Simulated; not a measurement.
# GeCl2 monolayer (1T): following an unstable mode

Aim: this structure of GeCl2 monolayer (1T) is to be tested for unstable modes, and one is followed downhill.

Program: an electronic-structure code. Level of theory: DFT PBE, scalar-relativistic, plane waves, PAW; PAW set soft_1. Results are calculated unless marked as measured.

### Step 1. The starting structure

The cell holds 3 atoms: 1 Ge and 2 Cl. Cell: a = 3.939 Å, b = 3.939 Å, c = 29.200 Å, α = 90.0°, β = 90.0°, γ = 120.0°. Vacuum lies along c.

### Step 2. The dispersion

The cell comes from relaxations at this level that are not shown. Stability and thermal properties need the whole zone. Linear response on a 3×3×1 q mesh gives force constants as far as a supercell of that size would, and the tensors from the zone-centre run are typed in so that the long-range dipole term is interpolated apart.

input.yaml reads:

```yaml
crystal:
  lattice:
    - [3.9388706285, 0.0, 0.0]
    - [-1.9694353142, 3.4111620265, 0.0]
    - [0.0, 0.0, 29.2]
  atoms:
    - { symbol: Ge, position: [0.0, 0.0, 0.3424657534] }
    - { symbol: Cl, position: [0.3333333333, 0.6666666667, 0.3928477718] }
    - { symbol: Cl, position: [0.6666666667, 0.3333333333, 0.2920837351] }
  periodic: [true, true, false]
kpoints:
  mp_grid: { grid: [9, 9, 1] }
hamiltonian:
  xc: pbe
  pseudopotentials: { kind: paw, paw: { folder: soft_1 } }
scf:
  occupations: { method: fixed }
output:
  eigenvalues: true
phonons:
  method: dfpt
  qmesh: [3, 3, 1]
  temperatures: { t_max: 1000, t_step: 50 }
  qpath:
    path:
      - [0.0, 0.0, 0.0]
      - [0.5, 0.0, 0.0]
      - [0.33333333, 0.33333333, 0.0]
      - [0.0, 0.0, 0.0]
    npoints: 10
  isolated: true
  non_analytic_term:
    high_frequency_dielectric_tensor: [[1.8468, 0.0, 0.0], [0.0, 1.8468, 0.0], [0.0, 0.0, 1.1435]]
    born_effective_charges:
      - { species: Ge, tensor: [[4.2151, 0.0, 0.0], [0.0, 4.2151, 0.0], [0.0, 0.0, 0.4669]] }
      - { species: Cl, tensor: [[-2.1076, 0.0, 0.0], [0.0, -2.1076, 0.0], [0.0, 0.0, -0.2335]] }
      - { species: Cl, tensor: [[-2.1076, 0.0, 0.0], [0.0, -2.1076, 0.0], [0.0, 0.0, -0.2335]] }
    source: "zone-centre run at this cell"
```

Run with:

```sh
dft run input.yaml --threads 8 --pin off --max-ram 16384MiB --backend cpu --events-out ev --progress --plain --runs-dir out
```

Numbers of over 12 decimals in the logs are rounded to 6 here.

The log of the run:

```text
Warning: phonons: the dynamical matrix that this run interpolates holds no multipole term above the dipole-dipole one, and a site of this crystal is no centre of inversion, so its interpolated transverse optical and acoustic branches and sound speeds can stay off near Gamma, and the density of states and the thermodynamics with them. What a run solves at a wave vector of phonons.qpoints, Gamma apart, where the deck admits one, is free of this, and under fd what a larger phonons.supercell samples
Warning: crystal.symmetry: narrowed to the stabiliser of the run's FFT grids — unitary ops 12 → 6. A phonons.method: dfpt run fills in the rows of the dynamical matrix that it does not solve by its symmetry operations, which is exact only for operations that map its FFT grids onto themselves: filled in by any other, the frequencies could depend on the order in which like atoms are typed, or, by more than the grids' own error, on where the crystal sits among the grids' points. Excluded: 6 operations. The run can therefore solve more perturbations, solve them on more k-points, or both, and cost more. [rest of the remark cut]
Engine: dft, aarch64-unknown-linux-gnu
Pseudopotentials: kind: paw
Pseudopotential: Ge, paw, valence charge 14, recommended cutoff 420 eV (normal), soft_1/Ge.paw
Pseudopotential: Cl, paw, valence charge 7, recommended cutoff 420 eV (normal), soft_1/Cl.paw
Functional definition: PBE
  parameter kappa = 0.804
  parameter beta = 0.066725
  exchange = pbe_x(kappa = kappa, mu = beta*pi^2/3)
  correlation = pbe_c(beta = beta)
Crystal: 3 atoms, lattice volume = 392.335 Å³
Basis set: ecut = 420 eV, 7789 PW (Γ), exchange–correlation on 54×54×400 points (8 copies of the dense FFT grid, shifted against one another)
Bands: 18, of which v1, the nominal top of the filled ones, is band 14 counted from 1 (13 counted from 0)
Symmetry: 12 space group operations
k-points: 12 of 81 (irreducible under 6 space group operations, time reversal used)
Non-local potential: Ge, projectors of the file, l = 0: 2, l = 1: 2, l = 2: 3, l = 3: 1
Non-local potential: Cl, projectors of the file, l = 0: 2, l = 1: 2, l = 2: 1
PAW form: soft (Blöchl's): semilocal exchange-correlation on the pseudo side does not see the compensation charge
PAW one-centre angular grid: Ge, 590 points (default); XC on 64 Gauss nodes
PAW one-centre angular grid: Cl, 110 points (default); XC on 64 Gauss nodes
Initial density: superposition of atomic densities (neutral atoms: chi_scale 0, normalization atom)
Initial wavefunctions: pseudopotential atomic-orbital guess
Functional: x = pbe(κ = 0.804, μ = 0.219515), c = pbe(β = 0.066725)
SCF iter   1: F=—  HF=-6456.735860 eV  |F-HF|=—  |Δ(HF+E_count)|=         —  Δρ=1.33e-2  dr2=1.59e0  ethr=3.10e-3  ⟨swp⟩=6.3  Hψ=1185  notcnv=0  defer=19
preconditioner: auto → none  [insulator: Δε(μ)=3.143 eV  Ē_g=10.927 eV  n_scr=16 (ndim 8)  ℏωp=8.0 eV  f_vac=0.777  ε∞_Penn≈1.5]
SCF iter   2: F=—  HF=-6456.397204 eV  |F-HF|=—  |Δ(HF+E_count)|=   3.39e-1  Δρ=7.56e-3  dr2=4.02e-1  ethr=3.10e-3  ⟨swp⟩=4.2  Hψ=579  notcnv=0  defer=19
SCF iter   3: F=—  HF=-6456.293547 eV  |F-HF|=—  |Δ(HF+E_count)|=   1.04e-1  Δρ=2.75e-3  dr2=2.46e-2  ethr=1.43e-3  ⟨swp⟩=4.8  Hψ=561  notcnv=0  defer=21
SCF iter   4: F=—  HF=-6456.297212 eV  |F-HF|=—  |Δ(HF+E_count)|=   3.67e-3  Δρ=7.99e-4  dr2=1.58e-3  ethr=8.80e-5  ⟨swp⟩=3.8  Hψ=397  notcnv=0  defer=23
SCF iter   5: F=—  HF=-6456.297924 eV  |F-HF|=—  |Δ(HF+E_count)|=   7.12e-4  Δρ=1.36e-4  dr2=5.56e-5  ethr=5.65e-6  ⟨swp⟩=3.2  Hψ=483  notcnv=0  defer=23
SCF iter   6: F=—  HF=-6456.297957 eV  |F-HF|=—  |Δ(HF+E_count)|=   3.26e-5  Δρ=3.67e-5  dr2=3.00e-6  ethr=1.99e-7  ⟨swp⟩=2.2  Hψ=400  notcnv=0  defer=23
SCF iter   7: F=—  HF=-6456.297938 eV  |F-HF|=—  |Δ(HF+E_count)|=   1.87e-5  Δρ=1.03e-5  dr2=1.92e-7  ethr=1.07e-8  ⟨swp⟩=3.2  Hψ=474  notcnv=0  defer=21
SCF iter   8: F=—  HF=-6456.297938 eV  |F-HF|=—  |Δ(HF+E_count)|=   2.68e-7  Δρ=8.71e-7  dr2=2.44e-9  ethr=6.86e-10  ⟨swp⟩=2.6  Hψ=396  notcnv=0  defer=20
SCF iter   9: F=—  HF=-6456.297938 eV  |F-HF|=—  |Δ(HF+E_count)|=   1.52e-9  Δρ=1.89e-7  dr2=1.70e-10  ethr=8.71e-12  ⟨swp⟩=2.8  Hψ=430  notcnv=0  defer=20
SCF iter  10: F=—  HF=-6456.297938 eV  |F-HF|=—  |Δ(HF+E_count)|=  4.55e-11  Δρ=8.06e-8  dr2=5.38e-11  ethr=1.00e-12  ⟨swp⟩=3.1  Hψ=438  notcnv=0  defer=20
SCF iter  11: F=-6456.297938 eV  HF=-6456.297938 eV  |F-HF|=3.64e-12  |Δ(HF+E_count)|=  1.46e-11  Δρ=9.49e-9  dr2=2.59e-13  ethr=1.00e-12  ⟨swp⟩=20.9  Hψ=2139  notcnv=0
SCF 1 converged in 11 iterations: F = -6456.297938 eV  dr2 = 2.59e-13
  greatest PAW one-centre occupation: 0.999 electrons in one spin orbital (limit 2), on the Ge atom at site 0 (counted from 0), in its partial waves of l = 2
NSCF: frozen V_eff on 12 k-points
NSCF: frozen V_eff on 25 k-points
DFPT response loops at q = (0, 0, 0) (fractional): preconditioner auto → none (the input reference at scf.mixing.eps_inf says where Resta's filter doesn't serve); β = 0.50; Broyden in place of MSR1
NSCF: frozen V_eff on 90 k-points
DFPT response loops at q = (0, 0.333333, 0) (fractional): mixed as the last ones told, above
NSCF: frozen V_eff on 90 k-points
DFPT response loops at q = (0.333333, 0.333333, 0) (fractional): mixed as the last ones told, above
SCF converged after 11 iterations
Free energy (F): -6456.297938 eV
Harris-Foulkes:  -6456.297938 eV  (|F-HF|=3.64e-12)
Internal energy: -6456.297938 eV  (E = F + TS)
E sigma→0 (E₀):  -6456.297938 eV
Fermi energy:    -7.036514 eV
--- Per-component energies (eV) ---
  E_band       = -529.175811
  E_kinetic    = 393.516799
  E_local      = -34338.287240  (includes V_loc(G=0)·N_el)
  E_nonlocal   = 271.816628
  E_hartree    = 16859.411652
  E_xc         = -286.360532
  E_vxc        = -297.048715  (∫ρ·V_xc dr)
  E_paw        = -3320.715666  (= ΣΔE_a)
  E_vpaw       = -277.996848  (= ΣTr[D̂ρ^β])
  E_aug_tail   = 0.000239  (compensation charges beyond the density's cutoff)
  E_ewald      = 13964.320181
  E_smearing   = -0.000000  (= −TS)
  E_closure    = -0.000000  (closes the sum)
  Σ components = -6456.297938   (vs F -6456.297938, Δ=0.00e0)
--- Band table (eV; the first three rows and the last of 12) ---
  k-point 0: bands = [... 10 lower, -8.7256, -8.7256, -8.6816, -7.6798, -4.4175, -3.0004, -3.0004, -0.4790]
  k-point 1: bands = [... 10 lower, -8.8970, -8.6699, -8.6232, -7.3987, -4.0733, -3.0804, -2.8748, -0.2683]
  k-point 2: bands = [... 10 lower, -9.2708, -8.6572, -8.6069, -7.2024, -3.6617, -2.7658, -2.5957, 0.0771]
  k-point 11: bands = [... 10 lower, -10.0854, -8.7391, -8.7391, -7.0365, -2.3844, -2.3844, -2.0307, 1.6787]
--- Phonons (Γ-DFPT): 6 representative perturbations + reference (Σ response iterations 27) ---
  ASR residual: 1.687e-5 → 0.000e0 eV/Å²; symmetrization residual: 5.921e-6 eV/Å²
  The last average, over the group as it would stand without the narrowing to the FFT grids, took up to 2.862e-6 eV/Å² of the zone centre's force constants
  ASR residual per site (eV/Å²): 1.69e-5 1.21e-5 6.60e-6
  Γ frequencies (cm⁻¹): -28.49 -28.49 0.00 0.00 0.00 148.53 148.53 189.14 246.53
--- Phonons (arbitrary-q DFPT): 3 irreducible q on the 3×3×1 mesh ---
  q = [0.0000, 0.0000, 0.0000] (star 1, of the zone-centre solve; hermiticity 1.48e-6, symmetrization 7.71e-11, taken by the last average 3.57e-7): -28.49 -28.49 -0.00 -0.00 0.00 148.53 148.53 189.14 246.53
  q = [0.0000, 0.3333, 0.0000] (star 6, 9 solved perturbations on 45 of 81 k-point pairs; hermiticity 1.37e-6, symmetrization 5.03e-10, taken by the last average 1.72e-6): -69.28 -8.11 62.27 62.61 97.91 140.03 174.94 185.52 221.41
  q = [0.3333, 0.3333, 0.0000] (star 2, 6 solved perturbations in 192 linear systems a pass and spin channel, the states on 45 of 81 k-point pairs; hermiticity 1.49e-6, symmetrization 9.37e-7, taken by the last average 1.22e-6): -86.40 59.22 101.62 101.62 108.57 108.57 170.91 170.91 189.04
  sum rule: each row above includes the acoustic sum rule's correction from the zone centre's row sums; it moved no ω² by more than (0.31 cm⁻¹)²
  mesh force constants: q→R imaginary residual 0.00e0; ASR residual 1.687e-5 → 0.000e0 eV/Å²; symmetrization residual 3.109e-15 eV/Å²
  interpolated dispersion: 31 rows × 9 modes
  density of states and harmonic sums: on the 18×18×1 q-mesh, interpolated from the force constants of a 3×3×1 supercell (with the dipole–dipole term of supplied tensors)
  largest difference from the sums on the solved wave vectors: F 2.19e-1 eV, S 2.91e-4 and C_V 7.15e-5 eV/K
  zero-point energy: 0.060398 eV/cell   skipped modes (ω ≤ 0): 51, of them read as no rigid motion or as one in doubt: 48 (1.272e0 modes/cell left out, lowest -91.22 cm⁻¹)   left out of the sums: 1.42e-1 of the cell's modes: C_V's classical limit lies that fraction below 3 k_B per atom; for a crystal, a wire or a layer, F and S can be off by more, and a phonons.interpolated_qmesh denser along its periods is the remedy for the sampling
```

Wall time 75 s (8 threads of Arm Neoverse V2, shared host); peak memory 1.6 GiB; 9.3 min of CPU time.

This step gave:

```yaml
gap_on_the_k_mesh: 2.619 eV
sum_rule_residual_before_enforcement: 1.69e-5 eV/Å²
lowest_frequency_on_the_path: -91.22 cm⁻¹
point_group: -3m
highest_frequency_on_the_path_or_at_a_solved_wavevector: 246.5 cm⁻¹
area_per_atom: 4.479 Å²
highest_optical_mode_at_the_zone_centre_no_lo_to_term: 246.5 cm⁻¹
lowest_optical_zone_centre_mode: -28.49 cm⁻¹
lowest_mode_on_the_q_mesh_acoustic_modes_at_gamma_apart: -86.4 cm⁻¹
```

Frequencies (cm⁻¹) solved at each irreducible wavevector; negative means imaginary. Frequencies by wavevector, by row:

| q in reciprocal lattice units | star | mode 1 | mode 2 | mode 3 | mode 4 | mode 5 | mode 6 | mode 7 | mode 8 | mode 9 |
| --- | --- | --- | --- | --- | --- | --- | --- | --- | --- | --- |
| 0 0 0 | 1 | -28.5 | -28.5 | 0 | 0 | 0 | 148.5 | 148.5 | 189.1 | 246.5 |
| 0 0.3333 0 | 6 | -69.3 | -8.1 | 62.3 | 62.6 | 97.9 | 140 | 174.9 | 185.5 | 221.4 |
| 0.3333 0.3333 0 | 2 | -86.4 | 59.2 | 101.6 | 101.6 | 108.6 | 108.6 | 170.9 | 170.9 | 189 |

Interpolated from a 3×3×1 q mesh, with the LO-TO term (at Γ the limit along the path; where Γ stands inside the path, tables give the limit on arrival). The phonon branches at the labelled points (cm⁻¹):

| point | branch 1 | branch 2 | branch 3 | branch 4 | branch 5 | branch 6 | branch 7 | branch 8 | branch 9 |
| --- | --- | --- | --- | --- | --- | --- | --- | --- | --- |
| Γ | -28 | -28 | 0 | 0 | 0 | 148 | 148 | 189 | 246 |
| halfway | -48 | 40 | 50 | 70 | 101 | 141 | 183 | 198 | 224 |
| M | -91 | -79 | 43 | 74 | 116 | 140 | 154 | 207 | 215 |
| halfway | -81 | 16 | 51 | 84 | 113 | 128 | 157 | 198 | 200 |
| K | -86 | 59 | 102 | 102 | 109 | 109 | 171 | 171 | 189 |
| halfway | -16 | 42 | 60 | 83 | 95 | 123 | 181 | 194 | 214 |
| Γ | -28 | -28 | 0 | 0 | 0 | 148 | 148 | 189 | 246 |

The phonon branches as a text plot (rows in cm⁻¹):

```
    239 |*****                                             ******
    225 |     ************                            *****
    211 |   ******        *********               *******  **
    197 |         **    ****    ********     *****  **
    183 |***************             ****************************
    169 |             **              ************
    155 |*              **************                       ****
    141 | ************************                       *******
    127 |                         ****              *******
    113 |       **      ****************************  ***
     99 |         **  **             ********     ****
     85 |           **            *** **     *********
     71 |         ****************   *            **  ***
     57 |       **********         ************     **
     42 |     ******      *********            ************
     28 |   ****    **                                   ****
     14 | ****                     *                         ***
      0 |*                                                      *
    -14 |                                           *****
    -28 |*******      **                          **     ********
    -42 |       ****
    -56 |           **  **        *            ***
    -70 |             **  **    **           **
    -84 |               *********************
         Γ                   M           K                      Γ
```

Symmetry leaves 3 wavevectors to solve. The lowest mode among them, the acoustic zeros apart, lies at q = (0.333, 0.333, 0) and is imaginary, 86.4i cm⁻¹, so the energy falls along it. Between them the interpolated path dips to 91i cm⁻¹.

### Step 3. The mode frozen in, largest atomic shift 0 Å

The mode followed lies at q = (0, 0.333, 0) with frequency 69.3i cm⁻¹, one of the unstable modes though not the softest. At small amplitude the distorted cell has space group no. 2 by a symmetry search on the positions. The undistorted cell that holds it gives the zero of energy on the same k mesh.

System of this step: GeCl2 monolayer (1T). The cell holds 9 atoms: 3 Ge and 6 Cl. Its edges and angles: a = 3.939 Å, b = 10.421 Å, c = 29.200 Å, α = 90.0°, β = 90.0°, γ = 79.1°. It derives from GeCl2. Vacuum lies along c.

input.yaml reads:

```yaml
crystal:
  lattice:
    - [3.9388706285, 0.0, 0.0]
    - [1.9694353143, 10.2334860795, 0.0]
    - [0.0, 0.0, 29.2]
  atoms:
    - { symbol: Ge, position: [0.0, 0.0, 0.3424657534] }
    - { symbol: Ge, position: [0.3333333333, 0.3333333333, 0.3424657534] }
    - { symbol: Ge, position: [0.6666666667, 0.6666666667, 0.3424657534] }
    - { symbol: Cl, position: [0.8888888889, 0.2222222222, 0.3928477718] }
    - { symbol: Cl, position: [0.2222222222, 0.5555555556, 0.3928477718] }
    - { symbol: Cl, position: [0.5555555556, 0.8888888889, 0.3928477718] }
    - { symbol: Cl, position: [0.4444444444, 0.1111111111, 0.2920837351] }
    - { symbol: Cl, position: [0.7777777778, 0.4444444444, 0.2920837351] }
    - { symbol: Cl, position: [0.1111111111, 0.7777777778, 0.2920837351] }
  periodic: [true, true, false]
kpoints:
  mp_grid: { grid: [6, 6, 1] }
hamiltonian:
  xc: pbe
  pseudopotentials: { kind: paw, paw: { folder: soft_1 } }
scf:
  occupations: { method: gaussian, width: 0.02 }
output:
  forces: true
  stress: true
  eigenvalues: true
```

The log of the run:

```text
[...]
Crystal: 9 atoms, lattice volume = 1177.005 Å³
Basis set: ecut = 420 eV, 23133 PW (Γ), exchange–correlation on 54×144×400 points (8 copies of the dense FFT grid, shifted against one another)
Bands: 51, of which v1, the nominal top of the filled ones, is band 42 counted from 1 (41 counted from 0)
Symmetry: 12 space group operations
[...]
k-points: 13 of 36
[...]
k-point 0: bands = [... 38 lower, -8.6507, -7.6798, -7.3417, -7.3417, -4.4175, -3.4907, -3.4907, -3.0004, ... 5 higher]
  k-point 1: bands = [... 38 lower, -8.6256, -7.5837, -7.4511, -7.2437, -4.3188, -3.5676, -3.4332, -3.0332, ... 5 higher]
  k-point 2: bands = [... 38 lower, -8.6067, -7.5332, -7.3986, -7.2023, -4.0733, -3.6616, -3.3998, -3.0804, ... 5 higher]
  k-point 12: bands = [... 38 lower, -8.5986, -7.5031, -7.3579, -7.1062, -3.3240, -3.1483, -2.7069, -2.4608, ... 5 higher]
[key lines of the parts left out:]
SCF converged after 9 iterations
Free energy (F): -19368.893538 eV
Fermi energy:    -5.726892 eV
P = ½ c Tr σ = 0.0017 N/m
```

It took 7.9 s on 8 threads; peak memory 3 GiB.

This step gave:

* energy from the undistorted cell: 0 meV/atom

### Step 4. The mode frozen in, largest atomic shift 0.14 Å

The atoms are moved along the unstable eigenvector, the largest shift by 0.14 Å, with the cell fixed.

input.yaml, the sections that differ from step 3:

```yaml
crystal:
  lattice:
    - [3.9388706285, 0.0, 0.0]
    - [1.9694353143, 10.2334860795, 0.0]
    - [0.0, 0.0, 29.2]
  atoms:
    - { symbol: Ge, position: [-0.0325772823, 0.0, 0.3424657534] }
    - { symbol: Ge, position: [0.3659115797, 0.3333333333, 0.3424657534] }
    - { symbol: Ge, position: [0.6666668844, 0.6666666667, 0.3424657534] }
    - { symbol: Cl, position: [0.8533457058, 0.2222222222, 0.3928477718] }
    - { symbol: Cl, position: [0.2259275833, 0.5555555556, 0.3928477718] }
    - { symbol: Cl, position: [0.587393512, 0.8888888889, 0.3928477718] }
    - { symbol: Cl, position: [0.4799867951, 0.1111111111, 0.2920837351] }
    - { symbol: Cl, position: [0.7459400836, 0.4444444444, 0.2920837351] }
    - { symbol: Cl, position: [0.1074052997, 0.7777777778, 0.2920837351] }
  periodic: [true, true, false]
# kpoints, hamiltonian, scf, output: as in step 3
```

The log of the run:

```text
[...]
k-point 0: bands = [... 38 lower, -8.4857, -7.6581, -7.3119, -7.2823, -4.3086, -3.4313, -3.2489, -2.9084, ... 5 higher]
  k-point 1: bands = [... 38 lower, -8.4845, -7.5625, -7.4027, -7.2046, -4.2074, -3.4537, -3.2438, -2.9453, ... 5 higher]
  k-point 2: bands = [... 38 lower, -8.4890, -7.4855, -7.3748, -7.1705, -3.9554, -3.5025, -3.2410, -3.0103, ... 5 higher]
  k-point 19: bands = [... 38 lower, -8.5973, -7.5213, -7.1735, -7.1030, -3.3620, -2.9998, -2.7344, -2.3434, ... 5 higher]
[key lines of the parts left out:]
SCF converged after 9 iterations
Free energy (F): -19368.916423 eV
Fermi energy:    -5.638435 eV
P = ½ c Tr σ = 0.3590 N/m
```

It took 12 s on 8 threads; peak memory 3.3 GiB; 93 s of CPU time.

Numbers from this step:

```yaml
gap_on_the_k_mesh: 2.660 eV
energy_from_the_undistorted_cell: -2.543 meV/atom
```

The energy, extrapolated to zero smearing, is -2.54 meV/atom against the undistorted cell.

### Step 5. Energy along the mode, all amplitudes (two of the runs are shown above)

An imaginary frequency means negative curvature, so the energy should fall and then rise again as anharmonic terms take over.

This step gave:

```
depth at the lowest point sampled  : 2.543 meV/atom
largest atomic shift at that point : 0.14 Å
```

The energy from the parent by largest shift of an atom, one sign:

| largest shift of an atom, one sign (Å) | energy from the parent (meV/atom) |
| --- | --- |
| 0.000 | 0 |
| 0.040 | -0.378 |
| 0.080 | -1.33 |
| 0.140 | -2.54 |
| 0.220 | 1.41 |
| 0.320 | 30.0 |

Displacement at unit largest shift by atom:

| atom | x (Å) | y (Å) | z (Å) | size |
| --- | --- | --- | --- | --- |
| Ge1 | -0.92 | 0.00 | 0.00 | 0.92 |
| Ge2 | 0.92 | 0.00 | 0.00 | 0.92 |
| Ge3 | 0.00 | 0.00 | 0.00 | 0.00 |
| Cl4 | -1.00 | 0.00 | 0.00 | 1.00 |
| Cl5 | 0.10 | 0.00 | 0.00 | 0.10 |
| Cl6 | 0.90 | 0.00 | 0.00 | 0.90 |
| Cl7 | 1.00 | 0.00 | 0.00 | 1.00 |
| Cl8 | -0.90 | 0.00 | 0.00 | 0.90 |
| Cl9 | -0.10 | 0.00 | 0.00 | 0.10 |

The lowest of the steps tried is at 0.14 Å, 2.54 meV/atom below the parent; the bottom of the well need not coincide with a step.

[end of part 1 of 3]

[Logs are printed without paths, hosts, clocks, repeated set-up lines and the standing remarks that a program may print on its own settings, such as how far it seeks lower states.]

[Hosts, paths, dates, database ids (printed as entryN), source tags and the programs' standing remarks are cut or masked in the printed files.]
